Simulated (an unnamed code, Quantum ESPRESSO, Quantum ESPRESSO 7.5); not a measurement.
# Hf(0001), 4 layers, one monolayer of Ga on fcc sites: vacuum level and surface dipole

Wanted: work functions and the surface dipole of Hf(0001), 4 layers, one monolayer of Ga on fcc sites at several levels, with their cost.

Calculated with Quantum ESPRESSO 7.5; plane-wave DFT, PBE, GBRV ultrasoft pseudopotentials (geometry and cross-check by the unnamed code with PAW datasets; geometry under PBE).

### Step 1. Starting point

The cell holds 5 atoms: 4 Hf and 1 Ga. Cell: a = 3.200 Å, b = 3.200 Å, c = 26.594 Å, α = 90.0°, β = 90.0°, γ = 60.0°. It derives from Hf. Vacuum lies along c.

### Step 2. Geometry from the unnamed code

The geometry comes first, from a plane-wave PAW code, so that the later runs on this slab share one structure.

The input, input.yaml:

```yaml
crystal:
  lattice:
    - [3.2, 0.0, 0.0]
    - [1.6, 2.7712812921, 0.0]
    - [0.0, 0.0, 26.5936]
  atoms:
    - { symbol: Hf, position: [0.6666666667, 0.6666666667, 0.3121051682] }
    - { symbol: Hf, position: [0.0, 0.0, 0.4072859635] }
    - { symbol: Hf, position: [0.6666666667, 0.6666666667, 0.5024667589] }
    - { symbol: Hf, position: [0.0, 0.0, 0.5976475543] }
    - { symbol: Ga, position: [0.3333333333, 0.3333333333, 0.6850903046] }
kpoints:
  mp_grid: { grid: [12, 12, 1] }
hamiltonian:
  xc: pbe
scf:
  occupations: { method: fermi_dirac, width: 0.1 }
  convergence: { dr2_threshold: 1.0e-08 }
efield:
  axis: 3
  dipole_correction: true
  ramp_position: 0.97
  ramp_width: 0.04
relax:
  f_tol: 0.01
  constraints: [{ sites: [0, 1] }]
output:
  write_potential: true
  write_density: true
  volumetric_format: npy
```

Command:

```
$ dft run input.yaml --threads 4 --pin off --max-ram 8192MiB --backend cpu --events-out ev --progress --plain --runs-dir out
```

Numbers of over 12 decimals in the logs are rounded to 6 here.

The log of the run:

```text
Engine: dft, aarch64-unknown-linux-gnu
Pseudopotentials: kind: paw
Pseudopotential: Hf, paw, valence charge 26, recommended cutoff 420 eV (normal), Hf.paw
Pseudopotential: Ga, paw, valence charge 13, recommended cutoff 420 eV (normal), Ga.paw
Functional definition: PBE
  parameter kappa = 0.804
  parameter beta = 0.066725
  exchange = pbe_x(kappa = kappa, mu = beta*pi^2/3)
  correlation = pbe_c(beta = beta)
Crystal: 5 atoms, lattice volume = 235.835 Å³
Basis set: ecut = 420 eV, 4685 PW (Γ), exchange–correlation on 48×48×360 points (8 copies of the dense FFT grid, shifted against one another)
Bands: 71, of which v1, the nominal top of the filled ones, is band 59 counted from 1 (58 counted from 0)
Symmetry: 6 space group operations
Space group: P3m1 (ITA 156), of the structure as read, at distance tolerance 6.2e-5 Å
k-points: 19 of 144 (time reversal used)
Non-local potential: Hf, projectors of the file, l = 0: 3, l = 1: 2, l = 2: 2, l = 3: 3
Non-local potential: Ga, projectors of the file, l = 0: 2, l = 1: 2, l = 2: 3, l = 3: 1
PAW form: soft (Blöchl's): semilocal exchange-correlation on the pseudo side does not see the compensation charge
PAW one-centre angular grid: Hf, 590 points (default); XC on 64 Gauss nodes
PAW one-centre angular grid: Ga, 590 points (default); XC on 64 Gauss nodes
Initial density: superposition of atomic densities (neutral atoms: chi_scale 0, normalization atom), corrected by the library's trained network
Initial wavefunctions: pseudopotential atomic-orbital guess
Functional: x = pbe(κ = 0.804, μ = 0.219515), c = pbe(β = 0.066725)
SCF iter   1: F=—  HF=-66667.362754 eV  |F-HF|=—  |Δ(HF+E_count)|=         —  Δρ=7.32e-3  dr2=3.77e0  ethr=1.77e-3  p=-0.050 e·Å  D=-3.83e-2 V/Å  ΔV_dip=1.02 eV  dr2_dipole=5.02e-2  V_vac-E_F(+/−)=5.49/4.47 eV  ⟨swp⟩=5.8  Hψ=4476  notcnv=0  defer=3
efield: sawtooth ramp at fractional position 0.9700 (set: `efield.ramp_position`, or a place that a band, a saddle search or an elastic batch's reference lends), width 0.0400; the density the first Hamiltonian is built on has a dipole p = -0.050 e·Å; the dipole correction subtracts the counter field D = -3.83e-2 V/Å, which shifts the + side's vacuum level by +1.02 eV against the − side's; the planar-averaged density in the ramp window peaks in size at 3.9e-5 e/Å³
preconditioner: auto → LDOS  [metal: Δε(μ)=0.013 eV  Ē_g=16.916 eV  σ=0.100 eV  W_gap=0.03  n_scr=62 (ndim 8)  ℏωp=25.2 eV  f_vac=0.496  D(μ)=5.62/eV (n_scr^D=16)  β→1.0]
SCF iter   2: F=—  HF=-66667.258380 eV  |F-HF|=—  |Δ(HF+E_count)|=   1.04e-1  Δρ=2.39e-3  dr2=9.45e-2  ethr=1.77e-3  p=-0.011 e·Å  D=-8.22e-3 V/Å  ΔV_dip=0.22 eV  dr2_dipole=5.76e-5  V_vac-E_F(+/−)=4.56/4.35 eV  ⟨swp⟩=2.2  Hψ=1728  notcnv=0  defer=12
SCF iter   3: F=—  HF=-66667.254483 eV  |F-HF|=—  |Δ(HF+E_count)|=   3.90e-3  Δρ=1.18e-3  dr2=1.19e-2  ethr=8.08e-5  p=-0.012 e·Å  D=-8.84e-3 V/Å  ΔV_dip=0.24 eV  dr2_dipole=1.04e-3  V_vac-E_F(+/−)=4.62/4.38 eV  ⟨swp⟩=2.0  Hψ=2598  notcnv=0  defer=12
SCF iter   4: F=—  HF=-66667.253382 eV  |F-HF|=—  |Δ(HF+E_count)|=   1.10e-3  Δρ=2.47e-4  dr2=3.03e-4  ethr=1.02e-5  p=-0.011 e·Å  D=-8.76e-3 V/Å  ΔV_dip=0.23 eV  dr2_dipole=4.85e-6  V_vac-E_F(+/−)=4.60/4.37 eV  ⟨swp⟩=2.0  Hψ=2405  notcnv=0  defer=12
SCF iter   5: F=—  HF=-66667.253447 eV  |F-HF|=—  |Δ(HF+E_count)|=   6.44e-5  Δρ=1.24e-4  dr2=6.03e-5  ethr=2.59e-7  p=-0.011 e·Å  D=-8.23e-3 V/Å  ΔV_dip=0.22 eV  dr2_dipole=2.44e-8  V_vac-E_F(+/−)=4.59/4.37 eV  ⟨swp⟩=2.1  Hψ=2448  notcnv=0  defer=12
SCF iter   6: F=—  HF=-66667.253446 eV  |F-HF|=—  |Δ(HF+E_count)|=   6.05e-7  Δρ=4.96e-5  dr2=6.74e-6  ethr=5.15e-8  p=-0.011 e·Å  D=-8.23e-3 V/Å  ΔV_dip=0.22 eV  dr2_dipole=3.69e-7  V_vac-E_F(+/−)=4.59/4.37 eV  ⟨swp⟩=2.1  Hψ=2439  notcnv=0  defer=12
SCF iter   7: F=—  HF=-66667.253323 eV  |F-HF|=—  |Δ(HF+E_count)|=   1.23e-4  Δρ=2.12e-5  dr2=1.12e-6  ethr=5.76e-9  p=-0.011 e·Å  D=-8.23e-3 V/Å  ΔV_dip=0.22 eV  dr2_dipole=1.47e-7  V_vac-E_F(+/−)=4.59/4.37 eV  ⟨swp⟩=2.1  Hψ=2432  notcnv=0  defer=12
SCF iter   8: F=—  HF=-66667.253326 eV  |F-HF|=—  |Δ(HF+E_count)|=   2.58e-6  Δρ=7.76e-6  dr2=2.15e-7  ethr=9.59e-10  p=-0.011 e·Å  D=-8.20e-3 V/Å  ΔV_dip=0.22 eV  dr2_dipole=7.70e-10  V_vac-E_F(+/−)=4.59/4.37 eV  ⟨swp⟩=2.5  Hψ=2324  notcnv=0  defer=12
SCF iter   9: F=—  HF=-66667.253326 eV  |F-HF|=—  |Δ(HF+E_count)|=   4.29e-7  Δρ=2.53e-6  dr2=1.97e-8  ethr=1.84e-10  p=-0.011 e·Å  D=-8.20e-3 V/Å  ΔV_dip=0.22 eV  dr2_dipole=6.69e-11  V_vac-E_F(+/−)=4.59/4.37 eV  ⟨swp⟩=2.1  Hψ=2318  notcnv=0  defer=12
SCF iter  10: F=-66667.253326 eV  HF=-66667.253326 eV  |F-HF|=1.06e-8  |Δ(HF+E_count)|=   4.61e-8  Δρ=1.27e-6  dr2=7.49e-9  ethr=8.55e-12  p=-0.011 e·Å  D=-8.20e-3 V/Å  ΔV_dip=0.22 eV  dr2_dipole=2.37e-10  V_vac-E_F(+/−)=4.59/4.37 eV  ⟨swp⟩=10.5  Hψ=10671  notcnv=0
SCF 1 converged in 10 iterations: F = -66667.253326 eV  dr2 = 7.49e-9
  greatest PAW one-centre occupation: 0.999 electrons in one spin orbital (limit 2), on the Hf atom at site 0 (counted from 0), in its partial waves of l = 0
relax step   1: F+E_penalty+E_count = -66667.25332607 eV  Δ(F+E_penalty+E_count) = +0.000e0 eV  max|allowed force component| = 4.948e-1 eV/Å  Δτ_max = 0.0000 Å  (10 SCF iters, accepted)
Initial density: handed on by an earlier stage of this run
Initial wavefunctions: those handed on with the density
iter 1 solved again at ethr=1.89e-3 eV; its pass at ethr=3.10e-3 eV (dr2=2.21e0 eV) is discarded
SCF iter   1: F=—  HF=-66667.342203 eV  |F-HF|=—  |Δ(HF+E_count)|=         —  Δρ=7.58e-3  dr2=2.22e0  ethr=1.89e-3  p=-0.011 e·Å  D=-8.20e-3 V/Å  ΔV_dip=0.22 eV  dr2_dipole=3.95e-1  V_vac-E_F(+/−)=4.58/4.36 eV  ⟨swp⟩=1.0  Hψ=4098  notcnv=0  defer=13
efield: sawtooth ramp at fractional position 0.9700 (set: `efield.ramp_position`, or a place that a band, a saddle search or an elastic batch's reference lends), width 0.0400; the density the first Hamiltonian is built on has a dipole p = -0.011 e·Å; the dipole correction subtracts the counter field D = -8.20e-3 V/Å, which shifts the + side's vacuum level by +0.22 eV against the − side's; the planar-averaged density in the ramp window peaks in size at 4.3e-6 e/Å³
preconditioner: auto → LDOS  [metal: Δε(μ)=0.051 eV  Ē_g=16.907 eV  σ=0.100 eV  W_gap=0.13  n_scr=62 (ndim 8)  ℏωp=25.2 eV  f_vac=0.498  D(μ)=5.09/eV (n_scr^D=16)  β→1.0]
SCF iter   2: F=—  HF=-66667.251424 eV  |F-HF|=—  |Δ(HF+E_count)|=   9.08e-2  Δρ=3.59e-3  dr2=1.19e-1  ethr=1.89e-3  p=-0.010 e·Å  D=-7.51e-3 V/Å  ΔV_dip=0.20 eV  dr2_dipole=6.62e-4  V_vac-E_F(+/−)=4.57/4.37 eV  ⟨swp⟩=2.5  Hψ=1737  notcnv=0  defer=13
[...]
SCF iter   4: F=—  HF=-66667.273802 eV  |F-HF|=—  |Δ(HF+E_count)|=   1.85e-3  Δρ=1.88e-4  dr2=2.87e-4  ethr=7.28e-6  p=-0.012 e·Å  D=-9.25e-3 V/Å  ΔV_dip=0.25 eV  dr2_dipole=3.46e-7  V_vac-E_F(+/−)=4.62/4.37 eV  ⟨swp⟩=2.0  Hψ=2373  notcnv=0  defer=13
SCF iter   5: F=—  HF=-66667.273801 eV  |F-HF|=—  |Δ(HF+E_count)|=   8.47e-7  Δρ=7.33e-5  dr2=2.65e-5  ethr=2.45e-7  p=-0.012 e·Å  D=-9.38e-3 V/Å  ΔV_dip=0.25 eV  dr2_dipole=6.31e-7  V_vac-E_F(+/−)=4.62/4.37 eV  ⟨swp⟩=2.0  Hψ=1937  notcnv=0  defer=13
SCF iter   6: F=—  HF=-66667.273807 eV  |F-HF|=—  |Δ(HF+E_count)|=   6.03e-6  Δρ=2.79e-5  dr2=3.11e-6  ethr=2.26e-8  p=-0.012 e·Å  D=-9.34e-3 V/Å  ΔV_dip=0.25 eV  dr2_dipole=1.34e-8  V_vac-E_F(+/−)=4.62/4.37 eV  ⟨swp⟩=2.0  Hψ=2422  notcnv=0  defer=13
SCF iter   7: F=—  HF=-66667.273673 eV  |F-HF|=—  |Δ(HF+E_count)|=   1.34e-4  Δρ=9.63e-6  dr2=2.32e-7  ethr=2.66e-9  p=-0.012 e·Å  D=-9.32e-3 V/Å  ΔV_dip=0.25 eV  dr2_dipole=6.00e-9  V_vac-E_F(+/−)=4.62/4.37 eV  ⟨swp⟩=2.2  Hψ=2320  notcnv=0  defer=14
SCF iter   8: F=—  HF=-66667.273673 eV  |F-HF|=—  |Δ(HF+E_count)|=   1.57e-7  Δρ=3.31e-6  dr2=2.47e-8  ethr=1.98e-10  p=-0.012 e·Å  D=-9.33e-3 V/Å  ΔV_dip=0.25 eV  dr2_dipole=4.72e-9  V_vac-E_F(+/−)=4.62/4.37 eV  ⟨swp⟩=2.1  Hψ=2204  notcnv=0  defer=14
SCF iter   9: F=-66667.273673 eV  HF=-66667.273673 eV  |F-HF|=4.54e-9  |Δ(HF+E_count)|=   4.25e-8  Δρ=1.22e-6  dr2=4.87e-9  ethr=8.55e-12  p=-0.012 e·Å  D=-9.33e-3 V/Å  ΔV_dip=0.25 eV  dr2_dipole=1.49e-9  V_vac-E_F(+/−)=4.62/4.37 eV  ⟨swp⟩=10.4  Hψ=10780  notcnv=0
SCF 3 converged in 9 iterations: F = -66667.273673 eV  dr2 = 4.87e-9
relax step   3: F+E_penalty+E_count = -66667.27367325 eV  Δ(F+E_penalty+E_count) = -2.035e-2 eV  max|allowed force component| = 4.612e-2 eV/Å  Δτ_max = 0.0833 Å  (9 SCF iters, accepted)
SCF iter   1: F=—  HF=-66667.274241 eV  |F-HF|=—  |Δ(HF+E_count)|=         —  Δρ=4.47e-4  dr2=4.98e-3  ethr=1.46e-4  p=-0.012 e·Å  D=-9.33e-3 V/Å  ΔV_dip=0.25 eV  dr2_dipole=4.36e-4  V_vac-E_F(+/−)=4.62/4.37 eV  ⟨swp⟩=2.0  Hψ=1897  notcnv=0  defer=14
efield: sawtooth ramp at fractional position 0.9700 (set: `efield.ramp_position`, or a place that a band, a saddle search or an elastic batch's reference lends), width 0.0400; the density the first Hamiltonian is built on has a dipole p = -0.012 e·Å; the dipole correction subtracts the counter field D = -9.33e-3 V/Å, which shifts the + side's vacuum level by +0.25 eV against the − side's; the planar-averaged density in the ramp window peaks in size at 6.1e-6 e/Å³
preconditioner: auto → LDOS  [metal: Δε(μ)=0.025 eV  Ē_g=16.897 eV  σ=0.100 eV  W_gap=0.06  n_scr=62 (ndim 8)  ℏωp=25.2 eV  f_vac=0.497  D(μ)=5.12/eV (n_scr^D=16)  β→1.0]
SCF iter   2: F=—  HF=-66667.274029 eV  |F-HF|=—  |Δ(HF+E_count)|=   2.12e-4  Δρ=2.01e-4  dr2=2.35e-4  ethr=4.26e-6  p=-0.012 e·Å  D=-9.53e-3 V/Å  ΔV_dip=0.25 eV  dr2_dipole=5.33e-7  V_vac-E_F(+/−)=4.63/4.37 eV  ⟨swp⟩=2.0  Hψ=1656  notcnv=0  defer=14
SCF iter   3: F=—  HF=-66667.274022 eV  |F-HF|=—  |Δ(HF+E_count)|=   6.64e-6  Δρ=1.16e-4  dr2=6.37e-5  ethr=2.01e-7  p=-0.012 e·Å  D=-9.44e-3 V/Å  ΔV_dip=0.25 eV  dr2_dipole=6.69e-7  V_vac-E_F(+/−)=4.62/4.37 eV  ⟨swp⟩=2.0  Hψ=2363  notcnv=0  defer=14
SCF iter   4: F=—  HF=-66667.274019 eV  |F-HF|=—  |Δ(HF+E_count)|=   3.68e-6  Δρ=2.04e-5  dr2=1.86e-6  ethr=5.44e-8  p=-0.012 e·Å  D=-9.48e-3 V/Å  ΔV_dip=0.25 eV  dr2_dipole=1.46e-9  V_vac-E_F(+/−)=4.62/4.37 eV  ⟨swp⟩=2.0  Hψ=2347  notcnv=0  defer=14
SCF iter   5: F=—  HF=-66667.273901 eV  |F-HF|=—  |Δ(HF+E_count)|=   1.18e-4  Δρ=8.43e-6  dr2=2.57e-7  ethr=1.59e-9  p=-0.012 e·Å  D=-9.48e-3 V/Å  ΔV_dip=0.25 eV  dr2_dipole=9.26e-10  V_vac-E_F(+/−)=4.62/4.37 eV  ⟨swp⟩=2.8  Hψ=2514  notcnv=0  defer=14
SCF iter   6: F=—  HF=-66667.273901 eV  |F-HF|=—  |Δ(HF+E_count)|=   2.43e-8  Δρ=2.62e-6  dr2=1.80e-8  ethr=2.19e-10  p=-0.012 e·Å  D=-9.48e-3 V/Å  ΔV_dip=0.25 eV  dr2_dipole=4.98e-11  V_vac-E_F(+/−)=4.62/4.37 eV  ⟨swp⟩=2.0  Hψ=2407  notcnv=0  defer=14
SCF iter   7: F=-66667.273901 eV  HF=-66667.273901 eV  |F-HF|=4.69e-9  |Δ(HF+E_count)|=   2.71e-8  Δρ=9.21e-7  dr2=2.60e-9  ethr=8.55e-12  p=-0.012 e·Å  D=-9.48e-3 V/Å  ΔV_dip=0.25 eV  dr2_dipole=6.09e-10  V_vac-E_F(+/−)=4.62/4.37 eV  ⟨swp⟩=9.8  Hψ=10388  notcnv=0
SCF 4 converged in 7 iterations: F = -66667.273901 eV  dr2 = 2.60e-9
relax step   4: F+E_penalty+E_count = -66667.27390082 eV  Δ(F+E_penalty+E_count) = -2.276e-4 eV  max|allowed force component| = 3.655e-3 eV/Å  Δτ_max = 0.0105 Å  (7 SCF iters, accepted)
NSCF: frozen V_eff on 19 k-points
the band table was solved once a step of the walk had ended and its energy, with any forces and stress, was formed, with the checks that follow a solve (5984 applications of the Hamiltonian). They found nothing against the state; the energy, forces and stress were not computed again (output.eigenvalues in the input reference)
WARN: The output density's exchange-correlation potential varies sharply where the density is thin. Do not read a vacuum level from v_tot or v_xc, or from such a field of the output density. On a cell that repeats whose density bears no net charge and no dipole along the vacuum's axis use v_es (v_loc + v_h of the components); under efield.dipole_correction with no amplitude use v_es + v_field, which holds any externa [...]
SCF converged after 7 iterations
Free energy (F): -66667.273901 eV
Harris-Foulkes:  -66667.273901 eV  (|F-HF|=4.69e-9)
Internal energy: -66667.104085 eV  (E = F + TS)
E sigma→0 (E₀):  -66667.188993 eV
Entropy (-TS):   -0.169815 eV (-33.963 meV/atom)
Fermi energy:    5.950921 eV
Dipole field:    D = -0.009451 V/Å  (p = -0.012318 e·Å, saw-weighted, corrected)
Work function:   Φ+ = 4.6231 eV   Φ− = 4.3717 eV
Levels:          The Fermi level and band energies are counted from a zero that moves with the ramp; work functions are not
--- Per-component energies (eV) ---
  E_band       = -1388.314239
  E_kinetic    = 1805.958803
  E_local      = -221901.217716  (includes V_loc(G=0)·N_el)
  E_nonlocal   = -4555.598946
  E_hartree    = 109549.000882
  E_xc         = -1266.591325
  E_vxc        = -1118.523751  (∫ρ·V_xc dr)
  E_paw        = -29696.188437  (= ΣΔE_a)
  E_vpaw       = 5283.315745  (= ΣTr[D̂ρ^β])
  E_aug_tail   = -0.000119  (compensation charges beyond the density's cutoff)
  E_efield     = 0.000058  (sawtooth field / dipole correction)
  E_vefield    = -0.249472  (∫n·V_field dr)
  E_ewald      = 79397.532714
  E_smearing   = -0.169815  (= −TS)
  E_closure    = -0.000000  (closes the sum)
  Σ components = -66667.273901   (vs F -66667.273901, Δ=0.00e0)
--- Forces (eV/Å), atoms counted from 1 ---
  atom   1  Hf     0.00000000    -0.00000000     0.64957472
  atom   2  Hf    -0.00000000     0.00000000    -0.65093484
  atom   3  Hf     0.00000000    -0.00000000    -0.00068762
  atom   4  Hf     0.00000000     0.00000000    -0.00159777
  atom   5  Ga     0.00000000    -0.00000000     0.00365517
  max |Σ_I F_I| component: 9.67e-6 eV/Å
--- Band table (eV; the first three rows and the last of 19) ---
  k-point 0: bands = [... 55 lower, 5.8436, 6.2635, 6.5898, 7.1090, 7.1090, 7.1454, 7.1454, 7.1886, ... 8 higher]
  k-point 1: bands = [... 55 lower, 5.7639, 6.1011, 6.5227, 6.7770, 6.8878, 7.1688, 7.2665, 7.3198, ... 8 higher]
  k-point 2: bands = [... 55 lower, 5.4439, 5.7644, 6.1459, 6.3476, 6.5485, 6.9573, 7.2169, 7.6406, ... 8 higher]
  k-point 18: bands = [... 55 lower, 4.5238, 4.6531, 4.9108, 5.8122, 6.0397, 6.0507, 6.1203, 6.3808, ... 8 higher]
--- Relaxed structure (4 steps of the walk, 3 accepted, 0 SCFs on fresh bases) ---
  F+E_penalty+E_count = -66667.27390082 eV   max|allowed force component| = 3.655e-3 eV/Å
  atoms:
    - { symbol: Hf, position: [0.666667, 0.666667, 0.3121051682] }
    - { symbol: Hf, position: [-1.8503717077624465e-17, -1.8503717077624468e-17, 0.4072859635] }
    - { symbol: Hf, position: [0.666667, 0.666667, 0.505992] }
    - { symbol: Hf, position: [-1.8256317495485303e-17, -1.8503717077624437e-17, 0.598452] }
    - { symbol: Ga, position: [0.333333, 0.333333, 0.685945] }
```

Run time: 34 s. Hardware: 4 threads of Arm Neoverse V1, shared host; peak memory 0.77 GiB.

Step by step:

```csv
step,energy less that of the first step (eV),largest force component (eV/Å)
1,0.0000,0.4948
2,0.0131,0.7011
3,-0.0203,0.0461
4,-0.0206,0.0037
```

Relaxation step 2 was tried and not accepted.

The atoms that moved most (Å):

```csv
atom,dx,dy,dz,length
Hf3,0.000,0.000,0.094,0.094
Ga5,0.000,0.000,0.023,0.023
Hf4,0.000,0.000,0.021,0.021
```

The relaxation lowers the energy by 4 meV an atom. Held were the atoms numbered 1 and 2; the forces quoted are those on the free ones.

Numbers from this step:

| Property | Result |
| --- | --- |
| free energy | -66667.2739 eV |
| energy at zero smearing | -66667.1890 eV |
| smearing term TS | 0.1698 eV |
| Fermi energy | 5.951 eV |
| symmetry operations | 6 |
| work function of the upper face | 4.623 eV |
| work function of the lower face | 4.372 eV |
| dipole along the normal | -0.01232 e·Å |

(Continued in part 2 of 9.)

[Logs are printed without paths, hosts, clocks, repeated set-up lines and the standing remarks that a program may print on its own settings, such as how far it seeks lower states.]

[Hosts, paths, dates, database ids (printed as entryN), source tags and the programs' standing remarks are cut or masked in the printed files.]

[Maps of the electrostatic potential energy from the unnamed code leave out the sawtooth potential of an applied field or a dipole correction, so their vacuum need not be flat; planar profiles and work functions include it.]
